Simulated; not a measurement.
# Bands by layer and vacuum level of the (110) face of zinc-blende AlP (14-atom slab), part 2 of 3

Aim: the bands that angle-resolved photoemission would see on the (110) face of zinc-blende AlP (14-atom slab), and the vacuum level.

DFT, PBEsol, plane-wave PAW, scalar-relativistic; PAW set soft_1.

So far, gap on the k-mesh (eV): step 2 (relaxing the atoms) 0.943.

**3. Layer-resolved bands, DOS and potential**

This is the main run. States are solved along the surface zone's path and weighed by where they lie along the normal, since photoemission sees the top layers.

The input, input.yaml:

```yaml
crystal:
  lattice:
    - [3.8629243456, 0.0, 0.0]
    - [0.0, 5.463, 0.0]
    - [0.0, 0.0, 25.8887730369]
  atoms:
    - { symbol: P, position: [0.5, 0.2743598664, 0.7309855251] }
    - { symbol: Al, position: [0.0, 0.0706164109, 0.7064338115] }
    - { symbol: Al, position: [0.5, 0.4915193106, 0.652059211] }
    - { symbol: P, position: [1.0, 0.7430740933, 0.6488523363] }
    - { symbol: Al, position: [0.0, 0.0, 0.574606169] }
    - { symbol: P, position: [0.5, 0.25, 0.574606169] }
    - { symbol: Al, position: [0.5, 0.5, 0.5] }
    - { symbol: P, position: [1.0, 0.75, 0.5] }
    - { symbol: Al, position: [0.0, 0.0, 0.425393831] }
    - { symbol: P, position: [0.5, 0.25, 0.425393831] }
    - { symbol: Al, position: [0.5, 0.4915193106, 0.347940789] }
    - { symbol: P, position: [1.0, 0.7430740933, 0.3511476637] }
    - { symbol: Al, position: [0.0, 0.0706164109, 0.2935661885] }
    - { symbol: P, position: [0.5, 0.2743598664, 0.2690144749] }
kpoints:
  mp_grid: { grid: [8, 6, 1] }
scf:
  occupations: { method: fermi_dirac, width: 0.02 }
  n_extra_bands: 18
hamiltonian:
  xc: pbesol
  pseudopotentials: { kind: paw, paw: { folder: soft_1 }, xc_functional: pbe }
output:
  forces: true
  write_potential: true
  volumetric_format: []
  dos:
    projected: true
    de: 0.05
    e_range: [-30, 12]
    method: { smearing: { sigma: 0.12, scheme: gaussian } }
  eigenstates:
    kpoints:
      - [0.5, 0.0, 0.0]
      - [0.45, 0.0, 0.0]
      - [0.4, 0.0, 0.0]
      - [0.35, 0.0, 0.0]
      - [0.3, 0.0, 0.0]
      - [0.25, 0.0, 0.0]
      # [... 28 more points ...]
      - [0.5, 0.125, 0.0]
      - [0.5, 0.0625, 0.0]
    e_range: [-8.0, 6.0]
    unfold:
      supercell_matrix: [[1, 0, 0], [0, 1, 0], [0, 0, 1]]
      layers:
        axis: 3
        edges: [0.114507, 0.388271, 0.388371, 0.611628, 0.611728, 0.885492]
```

On the command line:

```
dft run input.yaml --threads 4 --pin off --max-ram 11264MiB --backend cpu --events-out ev --progress --plain --runs-dir out
```

Numbers of over 12 decimals in the logs are rounded to 6 here.

Log:

```text
[...]
Crystal: 14 atoms, lattice volume = 546.335 Å³
Basis set: ecut = 420 eV, 10705 PW (Γ), exchange–correlation on 54×80×360 points (8 copies of the dense FFT grid, shifted against one another)
Bands: 46, of which v1, the nominal top of the filled ones, is band 28 counted from 1 (27 counted from 0)
Symmetry: 4 space group operations
[...]
k-points: 20 of 48 (time reversal used)
[...]
SCF iter   1: F=—  HF=-8860.876751 eV  |F-HF|=—  |Δ(HF+E_count)|=         —  Δρ=3.44e-2  dr2=1.02e1  ethr=3.10e-3  ⟨swp⟩=9.6  Hψ=5923  notcnv=0  defer=50
[...]
SCF iter  10: F=-8857.517749 eV  HF=-8857.517749 eV  |F-HF|=8.57e-10  |Δ(HF+E_count)|=   6.88e-8  Δρ=1.12e-6  dr2=1.52e-8  ethr=1.79e-10  ⟨swp⟩=25.4  Hψ=10055  notcnv=0
SCF 1 converged in 10 iterations: F = -8857.517749 eV  dr2 = 1.52e-8
[...]
NSCF: frozen V_eff on 36 k-points
[...]
SCF converged after 10 iterations
Free energy (F): -8857.517749 eV
[...]
Internal energy: -8857.517749 eV  (E = F + TS)
E sigma→0 (E₀):  -8857.517749 eV
Fermi energy:    0.331855 eV
[...]
--- Forces (eV/Å), atoms counted from 1 ---
  atom   1  P      0.00000000    -0.00016508     0.00601086
  atom   2  Al     0.00000000    -0.00251783    -0.00407070
  atom   3  Al     0.00000000     0.00069733    -0.00515940
  atom   4  P      0.00000000     0.00220286    -0.00117443
  atom   5  Al     0.00000000    -0.10324067    -0.12231938
  atom   6  P      0.00000000     0.10838375     0.18312646
  atom   7  Al     0.00000000     0.00525968     0.00000000
  atom   8  P      0.00000000    -0.01596034     0.00000000
  atom   9  Al     0.00000000    -0.10324067     0.12231938
  atom  10  P      0.00000000     0.10838375    -0.18312646
  atom  11  Al     0.00000000     0.00069733     0.00515940
  atom  12  P      0.00000000     0.00220286     0.00117443
  atom  13  Al     0.00000000    -0.00251783     0.00407070
  atom  14  P      0.00000000    -0.00016508    -0.00601086
  max |Σ_I F_I| component: 2.01e-5 eV/Å
--- Band table (eV; the first three rows and the last of 20) ---
  k-point 0: bands = [... 24 lower, -0.3550, -0.2660, -0.2517, -0.1402, 1.4891, 1.8809, 2.4018, 2.6165, ... 14 higher]
  k-point 1: bands = [... 24 lower, -0.4846, -0.3935, -0.3499, -0.2490, 1.6464, 2.0271, 2.5875, 2.7564, ... 14 higher]
  k-point 2: bands = [... 24 lower, -0.7345, -0.7148, -0.4292, -0.4286, 2.0545, 2.3771, 2.7465, 2.8359, ... 14 higher]
  k-point 19: bands = [... 24 lower, -1.1365, -1.0248, -0.5470, -0.3828, 1.9961, 2.3370, 3.0666, 3.3773, ... 14 higher]
```

Elapsed: 32 s, on 4 threads of Intel Xeon Platinum 8488C (Sapphire Rapids), shared host; peak memory 1.4 GiB; 2.1 min of CPU time.

Reading the cycles: dr2 is the Hartree energy of the density residual (eV), the measure of convergence; HF is the Harris–Foulkes estimate of the energy, which meets the free energy F at convergence.

Numbers from this step:

```yaml
free_energy: -8857.5177 eV
fermi_energy: 0.3319 eV
gap_on_the_k_mesh: 0.9438 eV
zero_of_energy: valence-band maximum
share_of_occupied_states_in_no_projected_shell: 0.009 of the occupied states in the window
ionisation_potential_upper_face: 5.715 eV
ionisation_potential_lower_face: 5.715 eV
```

A(k,E), total over k along the path and E. Zero: valence-band maximum.

Values in eV⁻¹, 12 rows by 16 columns, each cell a mean:
```
3.4 3.1 4.2 6.0 6.0 5.8 5.8 6.1 6.8 6.8 4.8 5.8 6.4 4.4 3.2 3.5
3.6 4.1 5.1 4.7 3.6 4.1 4.3 4.4 5.0 4.5 4.6 4.4 4.3 4.4 4.0 3.6
3.4 3.3 2.6 2.5 3.1 3.1 3.7 4.0 3.0 1.9 2.0 2.0 2.0 2.4 3.3 3.3
1.9 1.8 0.8 0.8 1.6 1.5 0.9 0.5 0.4 0.3 0.3 0.5 0.7 1.4 1.9 1.9
1.0 0.5 0.4 0.6 1.2 1.0 0.7 0.6 0.5 0.5 0.4 0.4 0.4 0.4 0.5 1.0
2.4 2.5 3.1 4.7 5.4 5.9 6.4 6.7 6.0 4.8 4.0 3.5 3.2 2.8 2.5 2.3
5.0 5.1 4.9 4.7 4.6 4.7 5.1 5.5 6.2 5.1 4.4 4.5 4.2 4.7 4.7 4.9
4.6 4.0 4.9 4.4 3.2 3.1 2.6 2.0 1.9 3.1 3.6 3.3 4.3 4.6 5.3 5.1
1.9 3.7 3.2 2.3 2.3 1.8 1.4 1.7 1.9 2.9 2.2 1.7 1.2 0.8 0.7 1.2
4.9 3.6 2.8 2.3 2.2 2.6 2.9 2.2 2.2 2.7 4.4 4.3 3.6 4.2 5.3 5.3
0.6 0.5 0.4 0.6 0.7 0.5 0.6 0.9 0.9 0.6 0.5 1.9 2.6 2.0 0.9 0.6
0.1 0.1 0.1 0.1 0.1 0.1 0.1 0.1 0.1 0.1 0.1 0.2 0.2 0.2 0.1 0.1
```
Columns: k along the path (Å⁻¹) from 0 to 2.78 (not evenly spaced); rows upwards: E (eV) from -7.23 to 5.19.

A(k,E), top over k along the path and E. Zero: valence-band maximum.

Ten even steps from '_' (0.02 eV⁻¹) to '@' (2.90 eV⁻¹), each cell a mean:
```
==----------++++************************##@@**++++++**********==--::--====
::::::------==++++++============++++++**##**==========++**==----::::::::::
------======++==----------====----======++==++++++==========----==++==----
--------============--======++++++++++++==::::....::::::::--++++==--------
--------::..::::--------------==========------------::::::......::--------
........----....::::::::::::::::........__________..::::::::----..........
::::::--..________..........__________________________________..----::::::
::::..______________________________________________________________..::::
____________________....__________________________________________________
::::::..::::::--==++******++++====--------------------------::::::::::::::
--------========++======++****%%@@@@@@%%****++++++==========--------------
++++++++======++========--==++****####%%##==--====================++++++++
============++++++++++++++++==--::......==**==----==------========----====
::::::----========::::::::::::::............====::..--======----==++==::::
--------====++==----------::......::::::----..::==--::::::::::::::::------
__..::====--::............................::----......____________________
------::::::............................::::::--==--..____________....::--
**++====--::::::::::..::::::::::::::::::::::::--====++++====++++**####****
........______....................................::--------==----::......
______________________________________________________........____________
__________________________________________________________________________
__________________________________________________________________________
```
Columns: k along the path (Å⁻¹) from 0 to 2.78 (not evenly spaced); rows upwards: E (eV) from -7.23 to 5.19.

A(k,E), middle over k along the path and E. Zero: valence-band maximum.

Ten even steps from '_' (0.03 eV⁻¹) to '@' (4.59 eV⁻¹), each cell a mean:
```
------::::--::++++++++**##%%##************##**======********##==--::------
::::::::::--**==****++==::::::--======++**++----------++##++::----::::::::
::::::------==**==----======------------==++******++====--==::::--==--::::
--------++++==----::::::::--========++++==::....::::--::::--++++--::::----
========--::......::::::::::::::------::....__......________..::==========
::::::......__....................__________________________....__..::::::
..__....__________........______________________________________....____..
__________________________________________________________________________
____________________....__________________________________________________
________......::--++++++++++==--::............................____________
..........::--====------====++##%%%%####****++====----::::::..............
::::::--========------::::--====**%%@@@@##====++++==========++==------::::
****##**====++==--======++++==++--::....==**--::--====--::----==**++++++**
####++++==++----==--::::::----::..........::++==....::==========**%%@@%%##
::::::--====++==----::----::..__........::....::====----========::::..::::
__..------::::..::::::....__............::::::..__......__________________
--::::..........................::........::--==::....______________..::--
========----::::::....::::----::..........::--==**++============++****++==
::::::........::::::::::::..::::::::::::::::......::==============--::::::
______________________________________________________........____________
__________________________________________________________________________
__________________________________________________________________________
```
Columns: k along the path (Å⁻¹) from 0 to 2.78 (not evenly spaced); rows upwards: E (eV) from -7.23 to 5.19.

Peaks of A(k,E) at the labelled points: for each region the eleven nearest the zero at most, each over 6 % of that point's highest, and the highest may be left out; weight and spread sum the levels within three half widths or 0.3 eV, so near peaks share levels. Peaks of the spectral function, the first 40 of 132 rows:

| point | weight on | E (eV) | A (1/eV) | weight near the peak | rms spread of levels (eV) |
| --- | --- | --- | --- | --- | --- |
| X | total | -2.97 | 4.935 | 3 | 0.165 |
| X | total | -2.63 | 4.315 | 5 | 0.296 |
| X | total | -2.09 | 6.529 | 6 | 0.246 |
| X | total | -1.77 | 5.882 | 5 | 0.255 |
| X | total | -1.27 | 5.287 | 4 | 0.222 |
| X | total | -0.61 | 3.37 | 2 | 0.12 |
| X | total | -0.41 | 3.202 | 2 | 0.12 |
| X | total | 0.95 | 2.589 | 1 | 0 |
| X | total | 1.41 | 2.684 | 1 | 0 |
| X | total | 2.05 | 2.859 | 2 | 0.227 |
| X | total | 2.75 | 5.15 | 3 | 0.125 |
| X | top | -2.99 | 1.791 | 0.884 | 0.093 |
| X | top | -2.03 | 1.172 | 1.116 | 0.233 |
| X | top | -1.75 | 1.688 | 1.364 | 0.25 |
| X | top | -1.29 | 2.006 | 1.479 | 0.206 |
| X | top | -0.61 | 1.439 | 0.873 | 0.12 |
| X | top | -0.41 | 1.305 | 0.873 | 0.12 |
| X | top | 0.95 | 0.956 | 0.374 | 0 |
| X | top | 1.41 | 1.065 | 0.425 | 0 |
| X | top | 2.05 | 0.503 | 0.36 | 0.22 |
| X | top | 2.75 | 1.373 | 0.766 | 0.123 |
| X | top | 3.29 | 1.503 | 0.941 | 0.183 |
| X | middle | -2.61 | 3.057 | 2.825 | 0.235 |
| X | middle | -2.27 | 4.229 | 3.866 | 0.219 |
| X | middle | -2.11 | 4.307 | 3.766 | 0.228 |
| X | middle | -1.15 | 1.441 | 0.682 | 0.102 |
| X | middle | -0.39 | 0.598 | 0.253 | 0.107 |
| X | middle | 0.95 | 0.676 | 0.251 | 0 |
| X | middle | 1.41 | 0.553 | 0.149 | 0 |
| X | middle | 2.05 | 1.852 | 1.279 | 0.225 |
| X | middle | 2.73 | 2.425 | 1.467 | 0.125 |
| X | middle | 3.29 | 2.233 | 1.117 | 0.154 |
| X | middle | 3.65 | 1.142 | 1.482 | 0.285 |
| Γ | total | -3.37 | 3.193 | 2 | 0.148 |
| Γ | total | -3.07 | 3.762 | 3 | 0.205 |
| Γ | total | -2.35 | 3.482 | 3 | 0.184 |
| Γ | total | -1.95 | 6.774 | 5 | 0.218 |
| Γ | total | -0.91 | 5.367 | 4 | 0.186 |
| Γ | total | -0.13 | 8.082 | 5 | 0.122 |
| Γ | total | 1.63 | 2.729 | 2 | 0.196 |

The DOS has structure finer than the step of the table below, so its rows give means over 1 eV, whole bins alone (the curve runs from -13.2 to 4.95 eV). Peaks (eV: height): total -5.0: 13.0, -1.9: 12.9, -1.3: 13.8, 4.6: 12.4; P 3p -5.0: 7.18, -1.9: 8.40, -1.3: 9.85, -0.3: 9.49; Al 3p -9.4: 3.14, -1.9: 3.57, -1.3: 3.32, 3.4: 3.34; P 3s -9.4: 6.95, 3.4: 1.15; Al 3s -9.7: 1.05, -5.0: 4.00, 3.4: 2.73, 4.6: 1.55.

The DOS by E, zero at the valence-band maximum; means over each step; values in states/eV/cell:

| E (eV) | total | P 3p | Al 3p | P 3s | Al 3s |
| --- | --- | --- | --- | --- | --- |
| -12 | 0.00740 | 7.5e-5 | 4.4e-4 | 0.00381 | 0.00305 |
| -11 | 1.82 | 0.0533 | 0.346 | 0.909 | 0.509 |
| -10 | 6.15 | 0.176 | 1.60 | 3.47 | 0.874 |
| -9 | 6.02 | 0.105 | 1.72 | 3.82 | 0.348 |
| -8 | 8.3e-4 | 1.1e-5 | 2.5e-4 | 5.6e-4 | 1.6e-5 |
| -7 | 0 | 0 | 0 | 0 | 0 |
| -6 | 0.103 | 0.0533 | 0.0216 | 0.00150 | 0.0259 |
| -5 | 7.37 | 4.02 | 0.834 | 0.299 | 2.17 |
| -4 | 4.02 | 2.20 | 0.502 | 0.349 | 0.930 |
| -3 | 6.50 | 3.93 | 1.69 | 0.299 | 0.522 |
| -2 | 9.50 | 6.20 | 2.61 | 0.215 | 0.387 |
| -1 | 10.7 | 7.91 | 2.30 | 0.176 | 0.195 |
| 0 | 3.79 | 3.22 | 0.350 | 0.117 | 0.0275 |
| 1 | 0.319 | 0.0375 | 0.212 | 0.0377 | 0.00555 |
| 2 | 2.77 | 0.439 | 1.59 | 0.250 | 0.217 |
| 3 | 7.29 | 1.33 | 2.69 | 0.674 | 1.48 |
| 4 | 8.85 | 1.68 | 2.91 | 0.786 | 1.75 |

Sums over each group's atoms; a table of it gives point samples, which can step over narrow peaks. The DOS of the group by E, zero at the valence-band maximum; 7 of 20 lines; values in states/eV:

| E (eV) | other layers: P 3p | other layers: Al 3p | other layers: P 3s | layer 2: P 3p | layer 3: P 3p | middle: P 3p | layer 1: P 3p |
| --- | --- | --- | --- | --- | --- | --- | --- |
| -12 | 0 | 0 | 0 | 0 | 0 | 0 | 0 |
| -11 | 0.0236 | 0.145 | 0.436 | 0.00660 | 0.00995 | 0.0124 | 0.00703 |
| -10 | 0.0742 | 0.628 | 1.25 | 0.0253 | 0.0296 | 0.0249 | 0.0193 |
| -9 | 0.0530 | 0.907 | 2.01 | 0.0130 | 0.00573 | 0.00347 | 0.0343 |
| -8 | 0 | 0 | 0 | 0 | 0 | 0 | 0 |
| -7 | 0 | 0 | 0 | 0 | 0 | 0 | 0 |
| -6 | 9.5e-4 | 3.6e-4 | 8.3e-6 | 2.7e-4 | 4.9e-4 | 2.3e-4 | 1.9e-4 |
| -5 | 2.26 | 0.457 | 0.165 | 0.934 | 1.05 | 1.11 | 0.280 |
| -4 | 0.720 | 0.183 | 0.111 | 0.378 | 0.169 | 0.276 | 0.173 |
| -3 | 2.01 | 0.842 | 0.163 | 0.755 | 0.776 | 0.721 | 0.478 |
| -2 | 2.99 | 1.30 | 0.114 | 1.02 | 1.23 | 1.18 | 0.739 |
| -1 | 3.57 | 1.05 | 0.0739 | 0.989 | 1.07 | 1.14 | 1.51 |
| 0 | 0.950 | 0.0785 | 0.0243 | 0.266 | 0.270 | 0.233 | 0.415 |
| 1 | 0.00386 | 0.0404 | 0.00526 | 8.1e-4 | 2.9e-4 | 6.5e-4 | 0.00276 |
| 2 | 0.191 | 0.753 | 0.0990 | 0.0593 | 0.0225 | 0.0556 | 0.110 |
| 3 | 0.487 | 1.11 | 0.300 | 0.152 | 0.138 | 0.150 | 0.198 |
| 4 | 0.766 | 1.24 | 0.333 | 0.183 | 0.259 | 0.174 | 0.323 |

This run's widths, added to any smearing of the DOS itself: Gaussian 0.1 eV, Lorentzian 0.05 eV plus 0.05 an eV of depth. Table of intensity by binding energy, zero at the valence-band maximum; values in % of the maximum within 13 eV:

| binding energy (eV) | 21.2 eV | 60 eV | 250 eV | 1486.7 eV | 5414.7 eV |
| --- | --- | --- | --- | --- | --- |
| -1.0 | 1.02 | 1.08 | 1.11 | 0.695 | 0.413 |
| -0.5 | 1.90 | 1.98 | 2.00 | 1.14 | 0.614 |
| 0.0 | 22.1 | 21.7 | 21.7 | 10.4 | 4.19 |
| 0.5 | 72.3 | 79.3 | 73.4 | 35.4 | 15.6 |
| 1.0 | 90.6 | 90.4 | 90.1 | 43.0 | 17.1 |
| 1.5 | 76.1 | 73.3 | 76.3 | 37.9 | 15.7 |
| 2.0 | 75.7 | 71.5 | 77.2 | 41.2 | 18.9 |
| 2.5 | 52.6 | 50.4 | 55.0 | 31.9 | 16.6 |
| 3.0 | 51.2 | 50.9 | 55.2 | 34.4 | 19.6 |
| 3.5 | 28.1 | 29.6 | 32.0 | 23.5 | 15.7 |
| 4.0 | 26.2 | 27.5 | 30.3 | 24.2 | 17.2 |
| 4.5 | 46.4 | 47.8 | 53.0 | 43.0 | 30.5 |
| 5.0 | 54.0 | 49.9 | 59.6 | 48.6 | 33.8 |
| 5.5 | 13.2 | 12.8 | 15.0 | 12.1 | 8.51 |
| 6.0 | 3.39 | 3.77 | 4.34 | 3.99 | 3.11 |
| 6.5 | 1.80 | 2.47 | 2.82 | 3.04 | 2.62 |
| 7.0 | 1.35 | 2.40 | 2.72 | 3.35 | 3.08 |
| 7.5 | 1.31 | 3.09 | 3.46 | 4.67 | 4.48 |
| 8.0 | 1.75 | 5.35 | 5.86 | 8.35 | 8.18 |
| 8.5 | 4.02 | 15.6 | 16.3 | 23.6 | 23.3 |
| 9.0 | 12.2 | 48.9 | 52.2 | 76.7 | 76.2 |
| 9.5 | 16.0 | 53.0 | 63.3 | 98.2 | 98.3 |
| 10.0 | 12.3 | 35.7 | 44.6 | 70.1 | 70.0 |
| 10.5 | 8.29 | 22.4 | 28.3 | 44.4 | 44.2 |
| 11.0 | 4.80 | 12.9 | 16.6 | 26.4 | 26.3 |
| 11.5 | - | 5.43 | 7.00 | 11.2 | 11.1 |
| 12.0 | - | 2.45 | 3.07 | 4.77 | 4.73 |
| 12.5 | - | 1.48 | 1.82 | 2.78 | 2.75 |
| 13.0 | - | 1.02 | 1.25 | 1.88 | 1.85 |

(Part 2 of 3 ends here.)

[Logs are printed without paths, hosts, clocks, repeated set-up lines and the standing remarks that a program may print on its own settings, such as how far it seeks lower states.]

[Hosts, paths, dates, database ids (printed as entryN), source tags and the programs' standing remarks are cut or masked in the printed files.]

[Maps of the electrostatic potential energy from the program leave out the sawtooth potential of an applied field or a dipole correction, so their vacuum need not be flat; work functions include it.]
